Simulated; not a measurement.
# Calculated records

```
MgZn2C2: relaxing a made-up structure
1.0
     3.45815    0.00000    0.00000
    -1.72907    2.99484    0.00000
     0.00000    0.00000    5.53132
Zn Mg C
2 1 2
Direct
  0.33333 0.66667 0.65505
  0.66667 0.33333 0.34495
  0.00000 0.00000 0.00000
  0.33333 0.66667 0.25620
  0.66667 0.33333 0.74380
# method: DFT, PBEsol, plane-wave PAW, files of the set soft_1, scalar-relativistic, no spin, cell and ions relaxed at zero pressure; PAW set soft_1
# program: unnamed code
# settings: cutoff 420 eV, 9×9×5 k-mesh, Fermi-Dirac occupations, smearing width 0.05 eV, PAW set soft 1
# cost: 1 run, 11 s in all on 4 threads of Arm Neoverse V2, shared host (the runs of this entry)
# space group, relaxed: P-3m1
# conventional cell: a = 3.458, b = 3.458, c = 5.531 Å; α = 90.0°, β = 90.0°, γ = 120.0°
# volume per atom: 11.46 Å³ (guess 11.76)
```

[Logs are printed without paths, hosts, clocks, repeated set-up lines and the standing remarks that a program may print on its own settings, such as how far it seeks lower states.]

[Hosts, paths, dates, database ids (printed as entryN), source tags and the programs' standing remarks are cut or masked in the printed files.]
